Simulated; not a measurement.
# SiC/BP/Cd: a contact from a semiconductor to a metal, part 2 of 3

Is SiC/BP/Cd a contact for electrons or for holes? The semiconductor is SiC zinc blende(111), undoped, with its far face capped by hydrogen, and the metal is Cd hcp(0001), with BP zinc blende(111) between them (whole bilayers). After relaxation the nearest pair at the metal is Cd–B at 2.79 Å, at a slant. The common net has a side of 3.097 Å, which strains the semiconductor by +0.0 %, the layer between by -3.7 % and the metal by +2.2 %, against typed lattice constants near PBE's. The first steps treat the bulk crystals alone.

PBE DFT, plane waves, PAW files (the session's first sound run).

So far, transmission at the Fermi level (a spin, zone mean): step 5 (T(E) from the semiconductor into the metal, atomic planes …) 0.00196. Also channels of the lower lead: step 5 0.0278.

**6. The contact's transmission, atomic planes in the barrier 6, gap between the electrodes 10.38 Å**

System of this step: SiC/BP/Cd. The cell holds 33 atoms: 7 C, 7 Si, 3 P, 3 B, 12 Cd and 1 H. Its edges and angles: a = 3.097 Å, b = 3.097 Å, c = 72.236 Å, α = 90.0°, β = 90.0°, γ = 120.0°. Regions: left electrode, 14 atoms (7 C and 7 Si); barrier, 6 atoms (3 P and 3 B); right electrode, 12 atoms (12 Cd). Vacuum lies along c.

A thicker layer between them.

input.yaml reads:

```yaml
crystal:
  lattice:
    - [3.097, 0.0, 0.0]
    - [-1.5485, 2.6820806755, 0.0]
    - [0.0, 0.0, 72.2358036119]
  atoms:
    - { symbol: C, position: [0.66666667, 0.33333333, 0.1121327596] }
    - { symbol: Si, position: [0.0, 0.0, 0.1208833971] }
    - { symbol: C, position: [0.0, 0.0, 0.1471385642] }
    - { symbol: Si, position: [0.33333333, 0.66666667, 0.1558892018] }
    - { symbol: C, position: [0.33333333, 0.66666667, 0.1821443689] }
    - { symbol: Si, position: [0.66666667, 0.33333333, 0.1908950065] }
    - { symbol: C, position: [0.66666667, 0.33333333, 0.2171501736] }
    - { symbol: Si, position: [0.0, 0.0, 0.2259008111] }
[... 21 atom lines left out ...]
    - { symbol: Cd, position: [0.66666667, 0.33333333, 0.8236089972] }
    - { symbol: Cd, position: [0.33333333, 0.66666667, 0.8633520716] }
    - { symbol: Cd, position: [0.66666667, 0.33333333, 0.903095146] }
    - { symbol: H, position: [0.66666667, 0.33333333, 0.096904854] }
kpoints:
  mp_grid: { grid: [12, 12, 1] }
scf:
  occupations: { method: fermi_dirac, width: 0.1 }
  max_iter: 150
hamiltonian:
  xc: pbe
efield:
  axis: 3
  dipole_correction: true
output:
  transmission:
    kmesh: [18, 18]
    e_range: [-2.5, 2.5]
    de: 0.05
    leads: [[5, 7], [26, 28]]
  dos: { projected: true, e_range: [-6, 5], de: 0.05 }
  write_potential: true
  write_density: true
  volumetric_format: npy
```

On the command line:

```bash
$ dft run input.yaml --threads 4 --pin off --max-ram 16384MiB --backend cpu --events-out ev --progress --plain --runs-dir out
```

Elapsed: 4.5 min, on 4 threads of Arm Neoverse V1, shared host; peak memory 3.9 GiB.

This step gave:

| Property | Result |
| --- | --- |
| free energy | -108015.1653 eV |
| Fermi energy | 9.511 eV |
| transmission at the Fermi level (a spin, zone mean) | 5.76e-4 |
| channels of the lower lead | 0.009259 |
| potential step in the lower lead | 123.4 meV |
| potential step in the upper lead | 8.3 meV |

One spin. Table of transmission, zone mean by energy, zero at the Fermi level:

```
energy (eV)  transmission, zone mean
      -2.50                    0.182
      -2.35                    0.146
      -2.25                   0.0957
      -2.10                   0.0640
      -1.95                   0.0366
      -1.80                   0.0298
      -1.70                   0.0360
      -1.55                   0.0101
      -1.40                        0
      -1.30                        0
      -1.15                        0
      -1.00                        0
      -0.90                        0
      -0.75                        0
      -0.60                        0
      -0.45                        0
      -0.35                        0
      -0.20                        0
      -0.05                   4.4e-4
       0.00                   5.8e-4
       0.05                  0.00109
       0.20                  0.00484
       0.35                  0.00691
       0.45                  0.00932
       0.60                   0.0143
       0.75                   0.0332
       0.90                   0.0473
       1.00                   0.0553
       1.15                   0.0775
       1.30                    0.101
       1.40                    0.123
       1.55                    0.102
       1.70                    0.151
       1.80                    0.151
       1.95                    0.225
       2.10                    0.239
       2.25                    0.261
       2.35                    0.245
       2.50                    0.367
```

One spin. Table of open channels, zone mean by energy, zero at the Fermi level:

```
energy (eV)  lower lead  upper lead
      -2.50        1.05       0.707
      -2.35       0.824       0.762
      -2.25       0.713       0.744
      -2.10       0.583       0.790
      -1.95       0.435       0.753
      -1.80       0.306       0.781
      -1.70       0.213       0.818
      -1.55      0.0648       0.799
      -1.40           0       0.762
      -1.30           0       0.781
      -1.15           0       0.836
      -1.00           0       0.762
      -0.90           0       0.744
      -0.75           0       0.781
      -0.60           0       0.762
      -0.45           0       0.651
      -0.35           0       0.614
      -0.20           0       0.664
      -0.05     0.00926       0.719
       0.00     0.00926       0.756
       0.05      0.0278       0.793
       0.20      0.0648       0.904
       0.35      0.0648       0.948
       0.45       0.120       0.985
       0.60       0.139       0.855
       0.75       0.176        1.04
       0.90       0.213        1.11
       1.00       0.306        1.06
       1.15       0.306        1.11
       1.30       0.343        1.13
       1.40       0.361        1.17
       1.55       0.472        1.24
       1.70       0.528        1.28
       1.80       0.528        1.30
       1.95       0.602        1.27
       2.10       0.639        1.18
       2.25       0.639        1.29
       2.35       0.769        1.33
       2.50       0.861        1.38
```

Transmission over k1 and k2. At 0.0000 eV from the Fermi level.

Ten even steps from '_' (0.0000) to '@' (0.0622):
```
____________________________________
____________________________________
____________________________________
____________________________________
____________________________________
____________________________________
____________________________________
____________________________________
@@__________________________________
____________________________________
____________________________________
____________________________________
____________________________________
____________________________________
____________________________________
____________________________________
____________________________________
@@________________@@________________
```
Columns: k1 (b1) from -0.5 to 0.444; rows upwards: k2 (b2) from -0.5 to 0.444.

Projected DOS an atom over height of the atomic layer and energy from the Fermi level. Layers: H C Si C Si C Si C Si C Si C Si C Si P B P B P B Cd Cd Cd Cd Cd Cd Cd Cd Cd Cd Cd Cd; projections on atoms miss part of the total, and the computed bands can run out at the top of the range; a column is the mean of 3 neighbouring layers, the last of those left over.

Ten even steps from '_' (0.000 states/eV) to '@' (0.645 states/eV), each cell a mean:
```
==--====++++++________
--==++==++##**________
======--++++++________
--==++==****==________
::::::--++++==..______
..::::::==++--........
__......::::..::......
__......::::..::::..::
________::....::::::::
________..__..::::::::
____________..........
____________::..::::::
__________..--::::::::
::--....__::==--------
--**====..--++--------
==%%++##::++**----====
++@@**@@==**++--======
++@@##@@**####--------
==@@##@@**%%##::------
++@@**@@%%##**::--==--
==**++####%%##------::
++++++****++==::::::::
```
Columns: height of the atomic layer (Å) from 7.94 to 62.4 (not evenly spaced); rows upwards: energy from the Fermi level (eV) from -6 to 5.

The semiconductor's channels close between -1.50 and -0.10 eV. In the worse lead the potential repeats within 123 meV, which the program flags as too much for a lead, so a field runs through the lead, as a polar stacking gives, or the lead is short. At one or more of this run's solves the program warned of density in the dipole ramp over its bound, where dipole, forces and levels can be off.

**7. T(E) from the semiconductor into the metal, atomic planes in the barrier 8, gap between the electrodes 13.03 Å**

System of this step: SiC/BP/Cd. The cell holds 35 atoms: 7 C, 7 Si, 4 P, 4 B, 12 Cd and 1 H. Cell: a = 3.097 Å, b = 3.097 Å, c = 74.890 Å, α = 90.0°, β = 90.0°, γ = 120.0°. Regions: left electrode, 14 atoms (7 C and 7 Si); barrier, 8 atoms (4 P and 4 B); right electrode, 12 atoms (12 Cd). Vacuum lies along c.

input.yaml reads:

```yaml
crystal:
  lattice:
    - [3.097, 0.0, 0.0]
    - [-1.5485, 2.6820806755, 0.0]
    - [0.0, 0.0, 74.8896857531]
  atoms:
    - { symbol: C, position: [0.66666667, 0.33333333, 0.1081590865] }
    - { symbol: Si, position: [0.0, 0.0, 0.1165996258] }
    - { symbol: C, position: [0.0, 0.0, 0.1419243828] }
    - { symbol: Si, position: [0.33333333, 0.66666667, 0.1503649221] }
    - { symbol: C, position: [0.33333333, 0.66666667, 0.1756896792] }
    - { symbol: Si, position: [0.66666667, 0.33333333, 0.1841302184] }
    - { symbol: C, position: [0.66666667, 0.33333333, 0.2094549755] }
    - { symbol: Si, position: [0.0, 0.0, 0.2178955148] }
[... 23 atom lines left out ...]
    - { symbol: Cd, position: [0.0, 0.0, 0.8298598037] }
    - { symbol: Cd, position: [0.66666667, 0.33333333, 0.8681944941] }
    - { symbol: Cd, position: [0.0, 0.0, 0.9065291845] }
    - { symbol: H, position: [0.66666667, 0.33333333, 0.0934708155] }
kpoints:
  mp_grid: { grid: [12, 12, 1] }
scf:
  occupations: { method: fermi_dirac, width: 0.1 }
  max_iter: 150
hamiltonian:
  xc: pbe
efield:
  axis: 3
  dipole_correction: true
output:
  transmission:
    kmesh: [18, 18]
    e_range: [-2.5, 2.5]
    de: 0.05
    leads: [[5, 7], [28, 30]]
  dos: { projected: true, e_range: [-6, 5], de: 0.05 }
  write_potential: true
  write_density: true
  volumetric_format: npy
```

Elapsed: 4.8 min, on 4 threads; peak memory 4.1 GiB; 19 min of CPU time.

The semiconductor's channels close between -1.50 and -0.05 eV. In the worse lead the potential repeats within 120 meV, which the program flags as too much for a lead, so a field runs through the lead, as a polar stacking gives, or the lead is short. At one or more of this run's solves the program warned of density in the dipole ramp over its bound, where dipole, forces and levels can be off.

**8. Comparing the runs**

Times are for 4 threads of Arm Neoverse V1, shared host. The runs compared:

```
no.  gap between the electrodes (Å)  potential step in the lower lead (meV)     time  memory (GiB)
  1                            7.72                                   122.8  3.9 min           3.7
  2                           10.38                                   123.4  4.5 min           3.9
  3                           13.03                                   119.8  4.8 min           4.1
```

The runs together. Table of transmission, zone mean by energy, zero at the Fermi level:

```
energy (eV)     7.72    10.38    13.03
     -2.400    0.129    0.179    0.182
     -2.200   0.0821   0.0807    0.125
     -2.000   0.0526   0.0477   0.0534
     -1.800   0.0282   0.0298   0.0322
     -1.600   0.0190   0.0172   0.0209
     -1.400        0        0        0
     -1.200        0        0        0
     -1.000        0        0        0
     -0.800        0        0        0
     -0.600        0        0        0
     -0.400        0        0        0
     -0.200        0        0        0
      0.000  0.00196   5.8e-4   2.0e-4
      0.200   0.0146  0.00484  0.00184
      0.400   0.0173  0.00752  0.00372
      0.600   0.0326   0.0143  0.00841
      0.800   0.0648   0.0405   0.0281
      1.000   0.0777   0.0553   0.0593
      1.200    0.108   0.0776   0.0745
      1.400    0.125    0.123   0.0608
      1.600    0.190    0.107    0.107
      1.800    0.205    0.151    0.182
      2.000    0.296    0.255    0.305
      2.200    0.292    0.273    0.288
      2.400    0.409    0.283    0.369
```

**9. The first cell with another functional, cutoff 500 eV**

This step: r2SCAN DFT, plane waves, PAW files; ballistic transmission by layer matching between semi-infinite leads.

System of this step: SiC/BP/Cd. The cell holds 31 atoms: 7 C, 7 Si, 2 P, 2 B, 12 Cd and 1 H. Cell: a = 3.097 Å, b = 3.097 Å, c = 69.582 Å, α = 90.0°, β = 90.0°, γ = 120.0°. Regions: left electrode, 14 atoms (7 C and 7 Si); barrier, 4 atoms (2 P and 2 B); right electrode, 12 atoms (12 Cd). Vacuum lies along c.

r2SCAN opens the gap somewhat, so the first cell is run again with it to see how the barriers share the change.

input.yaml reads:

```yaml
crystal:
  lattice:
    - [3.097, 0.0, 0.0]
    - [-1.5485, 2.6820806755, 0.0]
    - [0.0, 0.0, 69.5819214708]
  atoms:
    - { symbol: C, position: [0.66666667, 0.33333333, 0.1164095476] }
    - { symbol: Si, position: [0.0, 0.0, 0.1254939379] }
    - { symbol: C, position: [0.0, 0.0, 0.1527504876] }
    - { symbol: Si, position: [0.33333333, 0.66666667, 0.1618348779] }
    - { symbol: C, position: [0.33333333, 0.66666667, 0.1890914275] }
    - { symbol: Si, position: [0.66666667, 0.33333333, 0.1981758179] }
    - { symbol: C, position: [0.66666667, 0.33333333, 0.2254323675] }
    - { symbol: Si, position: [0.0, 0.0, 0.2345167578] }
[... 19 atom lines left out ...]
    - { symbol: Cd, position: [0.33333333, 0.66666667, 0.8168813743] }
    - { symbol: Cd, position: [0.0, 0.0, 0.8581402653] }
    - { symbol: Cd, position: [0.33333333, 0.66666667, 0.8993991564] }
    - { symbol: H, position: [0.66666667, 0.33333333, 0.1006008436] }
kpoints:
  mp_grid: { grid: [12, 12, 1] }
scf:
  occupations: { method: fermi_dirac, width: 0.1 }
  max_iter: 150
hamiltonian:
  xc: r2scan
efield:
  axis: 3
  dipole_correction: true
output:
  transmission:
    kmesh: [18, 18]
    e_range: [-2.5, 2.5]
    de: 0.05
    leads: [[5, 7], [24, 26]]
  dos: { projected: true, e_range: [-6, 5], de: 0.05 }
  write_potential: true
  write_density: true
  volumetric_format: npy
```

Elapsed: 6.5 min, on 4 threads; peak memory 5.4 GiB; 26 min of CPU time.

Numbers from this step:

```yaml
free_energy: -107304.9163 eV
fermi_energy: 9.552 eV
transmission_at_the_fermi_level_a_spin_zone_mean: 0.001752
channels_of_the_lower_lead: 0.02778
channels_of_the_upper_lead: 0.7191
potential_step_in_the_lower_lead: 123.9 meV
potential_step_in_the_upper_lead: 15.5 meV
```

One spin. Table of transmission, zone mean by energy, zero at the Fermi level:

energy (eV), transmission, zone mean and a bar:
```
   -2.400      0.037 ###
   -2.200      0.022 ##
   -2.000      0.013 #
   -1.800      0.000 
   -1.600      0.000 
   -1.400      0.000 
   -1.200      0.000 
   -1.000      0.000 
   -0.800      0.000 
   -0.600      0.000 
   -0.400      0.000 
   -0.200      0.000 
    0.000      0.002 
    0.200      0.013 #
    0.400      0.016 #
    0.600      0.028 ##
    0.800      0.052 #####
    1.000      0.071 ######
    1.200      0.085 #######
    1.400      0.127 ###########
    1.600      0.153 #############
    1.800      0.204 ##################
    2.000      0.240 #####################
    2.100      0.287 #########################
    2.200      0.261 #######################
    2.400      0.342 ##############################
```

One spin. Open channels, zone mean against energy, zero at the Fermi level:

```
energy (eV)  lower lead  upper lead
     -2.400       0.472       0.725
     -2.200       0.306       0.790
     -2.000       0.157       0.762
     -1.800           0       0.799
     -1.600           0       0.781
     -1.400           0       0.744
     -1.200           0       0.836
     -1.000           0       0.744
     -0.800           0       0.744
     -0.600           0       0.762
     -0.400           0       0.614
     -0.200           0       0.608
      0.000      0.0278       0.719
      0.200      0.0648       0.756
      0.400       0.120       0.873
      0.600       0.139       0.892
      0.800       0.176       0.929
      1.000       0.269        1.10
      1.200       0.306        1.11
      1.400       0.343        1.13
      1.600       0.472        1.21
      1.800       0.528        1.28
      2.000       0.602        1.27
      2.200       0.639        1.25
      2.400        0.75        1.29
```

Transmission over k1 and k2. At 0.0000 eV from the Fermi level.

Ten even steps from '_' (0.000) to '@' (0.189):
```
____________________________________
____________________________________
____________________________________
____________________________________
____________________________________
____________________________________
____________________________________
____________________________________
@@__________________________________
____________________________________
____________________________________
____________________________________
____________________________________
____________________________________
____________________________________
____________________________________
____________________________________
@@________________@@________________
```
Columns: k1 (b1) from -0.5 to 0.444; rows upwards: k2 (b2) from -0.5 to 0.444.

Projected DOS an atom over height of the atomic layer and energy from the Fermi level. Layers: H C Si C Si C Si C Si C Si C Si C Si P B P B Cd Cd Cd Cd Cd Cd Cd Cd Cd Cd Cd Cd; projections on atoms miss part of the total, and the computed bands can run out at the top of the range; a column is the mean of 2 neighbouring layers, the last of those left over.

Values in states/eV, 22 rows by 16 columns, each cell a mean:
```
0.150 0.284 0.240 0.256 0.271 0.262 0.302 0.543 0.456 0.207 0.028 0.032 0.030 0.029 0.029 0.021
0.175 0.326 0.281 0.294 0.282 0.278 0.267 0.364 0.317 0.193 0.036 0.031 0.041 0.046 0.036 0.031
0.192 0.293 0.317 0.289 0.285 0.279 0.357 0.492 0.353 0.219 0.045 0.037 0.029 0.028 0.033 0.050
0.156 0.210 0.236 0.288 0.281 0.273 0.309 0.450 0.339 0.212 0.047 0.045 0.048 0.043 0.050 0.056
0.135 0.143 0.144 0.132 0.154 0.197 0.249 0.374 0.266 0.170 0.074 0.070 0.058 0.064 0.060 0.065
0.046 0.115 0.153 0.150 0.152 0.157 0.186 0.308 0.216 0.170 0.098 0.081 0.094 0.093 0.097 0.091
0.018 0.063 0.087 0.076 0.093 0.112 0.144 0.223 0.146 0.178 0.136 0.106 0.104 0.104 0.110 0.119
0.012 0.047 0.081 0.082 0.078 0.083 0.114 0.175 0.091 0.174 0.167 0.144 0.147 0.132 0.141 0.155
0.005 0.021 0.044 0.052 0.050 0.058 0.088 0.104 0.056 0.171 0.140 0.186 0.154 0.176 0.156 0.176
0.001 0.004 0.009 0.016 0.027 0.044 0.069 0.082 0.057 0.191 0.126 0.155 0.171 0.164 0.144 0.146
0.000 0.000 0.001 0.003 0.006 0.011 0.020 0.034 0.048 0.174 0.096 0.080 0.075 0.073 0.082 0.074
0.000 0.000 0.000 0.000 0.001 0.003 0.009 0.026 0.054 0.189 0.114 0.116 0.124 0.128 0.135 0.122
0.000 0.000 0.000 0.000 0.001 0.003 0.010 0.037 0.095 0.226 0.149 0.156 0.152 0.149 0.159 0.181
0.068 0.041 0.026 0.017 0.012 0.011 0.018 0.072 0.169 0.316 0.197 0.213 0.212 0.205 0.209 0.218
0.228 0.210 0.240 0.231 0.176 0.091 0.053 0.132 0.266 0.353 0.229 0.216 0.212 0.221 0.208 0.238
0.258 0.338 0.373 0.363 0.309 0.231 0.119 0.174 0.292 0.319 0.185 0.237 0.269 0.260 0.270 0.265
0.311 0.476 0.476 0.448 0.435 0.389 0.248 0.268 0.390 0.321 0.193 0.242 0.226 0.247 0.247 0.262
0.320 0.579 0.528 0.497 0.550 0.515 0.418 0.304 0.309 0.258 0.246 0.222 0.234 0.222 0.231 0.262
0.313 0.623 0.463 0.532 0.504 0.542 0.496 0.471 0.478 0.283 0.182 0.228 0.200 0.206 0.209 0.255
0.296 0.544 0.471 0.516 0.500 0.486 0.429 0.402 0.449 0.259 0.164 0.224 0.252 0.220 0.255 0.250
0.328 0.483 0.540 0.481 0.532 0.537 0.596 0.426 0.463 0.253 0.244 0.221 0.197 0.227 0.168 0.223
0.327 0.350 0.407 0.380 0.388 0.465 0.512 0.414 0.444 0.270 0.167 0.187 0.177 0.171 0.183 0.196
```
Columns: height of the atomic layer (Å) from 7.55 to 62.6 (not evenly spaced); rows upwards: energy from the Fermi level (eV) from -6 to 5.

The semiconductor's channels close between -1.85 and -0.10 eV. In the worse lead the potential repeats within 124 meV, which the program flags as too much for a lead, so a field runs through the lead, as a polar stacking gives, or the lead is short. At one or more of this run's solves the program warned of density in the dipole ramp over its bound, where dipole, forces and levels can be off.

(Part 2 of 3 ends here.)

[Logs are printed without paths, hosts, clocks, repeated set-up lines and the standing remarks that a program may print on its own settings, such as how far it seeks lower states.]

[Hosts, paths, dates, database ids (printed as entryN), source tags and the programs' standing remarks are cut or masked in the printed files.]
